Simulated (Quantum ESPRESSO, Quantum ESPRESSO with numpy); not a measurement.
## Ag3SF (invented, antiperovskite type): Seebeck coefficient, 300 K against p-type doping, fitted and tested on a withheld row

System: Ag3SF (invented, antiperovskite type), 1 F, 1 S and 3 Ag in the cell, space group Pm-3m. Cell as run: a = 4.643, b = 4.643, c = 4.643 Å, angles 90.0, 90.0, 90.0°, 5 atoms. From the study “Ag3SF (invented, antiperovskite type): band edges, effective masses and transport”.

Method: DFT PBEsol, scalar-relativistic, plane waves, GBRV ultrasoft pseudopotentials (Quantum ESPRESSO 7.5). Settings shared by all rows: cutoff 45 Ry. Semilocal functionals usually give gaps that are too small, and light masses that are too light along with them. Spin–orbit coupling is left out, which can shift and split bands of the heavier elements. The structure was built on a prototype and is not known to exist; its stability against other structures was not tested.

Mean of the diagonal.

Results; the value marked ? is withheld:

| p-type doping (cm⁻³) | Seebeck coefficient, 300 K (μV/K) |
| --- | --- |
| 1.000e17 | 998.9 |
| 1.000e18 | 800.4 |
| 3.000e18 | 705.8 |
| 1.000e19 | 602.1 |
| 3.000e19 | 507.5 |
| 1.000e20 | 404.2 |
| 3.000e20 | 310.6 |
| 1.000e21 | ? |

Choose a law, fit it, and give the withheld Seebeck coefficient, 300 K (p-type doping = 1.000e21 cm⁻³).

**Law.** For a non-degenerate semiconductor the Seebeck coefficient moves by (k/e) ln 10 = 198 μV/K for each decade of carriers, a straight line in log10 n. Only rows with |S| over 200 μV/K (a picked bound, near the onset of degeneracy) and past any maximum of |S| are used. In symbols, S = c0 + c1 log10 n, with Seebeck coefficient, 300 K in μV/K.

**Fit.** Least squares on 7 rows: the means are 18.9187 for log10 n and 618.5 for the value; the sums about the means are Sxx = 8.63634 and Sxy = -1710.37. So c1 = Sxy/Sxx = -198.044 and c0 = 618.5 − c1 × 18.9187 = 4365.24.

| p-type doping (cm⁻³) | log10 n | computed | fit | computed − fit |
| --- | --- | --- | --- | --- |
| 1.000e17 | 17 | 998.9 | 998.49 | 0.41 |
| 1.000e18 | 18 | 800.4 | 800.45 | -0.05 |
| 3.000e18 | 18.477 | 705.8 | 705.98 | -0.18 |
| 1.000e19 | 19 | 602.1 | 602.40 | -0.30 |
| 3.000e19 | 19.477 | 507.5 | 507.94 | -0.44 |
| 1.000e20 | 20 | 404.2 | 404.36 | -0.16 |
| 3.000e20 | 20.477 | 310.6 | 309.89 | 0.71 |

The slope is -198 μV/K a decade, 100 % of the non-degenerate 198.

**Prediction.** At p-type doping = 1.000e21 cm⁻³, log10 n = 21, so the law predicts 206.32 μV/K. The computed value is 210.2 μV/K, 3.88 above the prediction (1.9 % of it). The row lies beyond the fitted rows, so this is an extrapolation. The miss is 10 times the rms residual of the fit, 0.38.

Measured cost of this study's runs, whether or not they are used above (Quantum ESPRESSO's pw.x, PBEsol, Ag3SF, 5 atoms, cutoff 45 Ry), all on 4 MPI ranks of Arm Neoverse V1, shared host:

| run | k-mesh | dense mesh | runs | wall time |
| --- | --- | --- | --- | --- |
| SCF | 4×4×4 | – | 1 | 37 s |
| cell relaxation | 6×6×6 | – | 1 | 8 min |
| SCF | 6×6×6 | – | 1 | 26 s |
| states at fixed density | 12×12×12 | 12×12×12 | 1 | 38 s |
| bands at fixed density | – | – | 2 | 24 to 92 s each |

Each time is that of one step. Some steps read the files of earlier runs, which need not all be listed here.

[Hosts, paths, dates, database ids (printed as entryN), source tags and the programs' standing remarks are cut or masked in the printed files.]
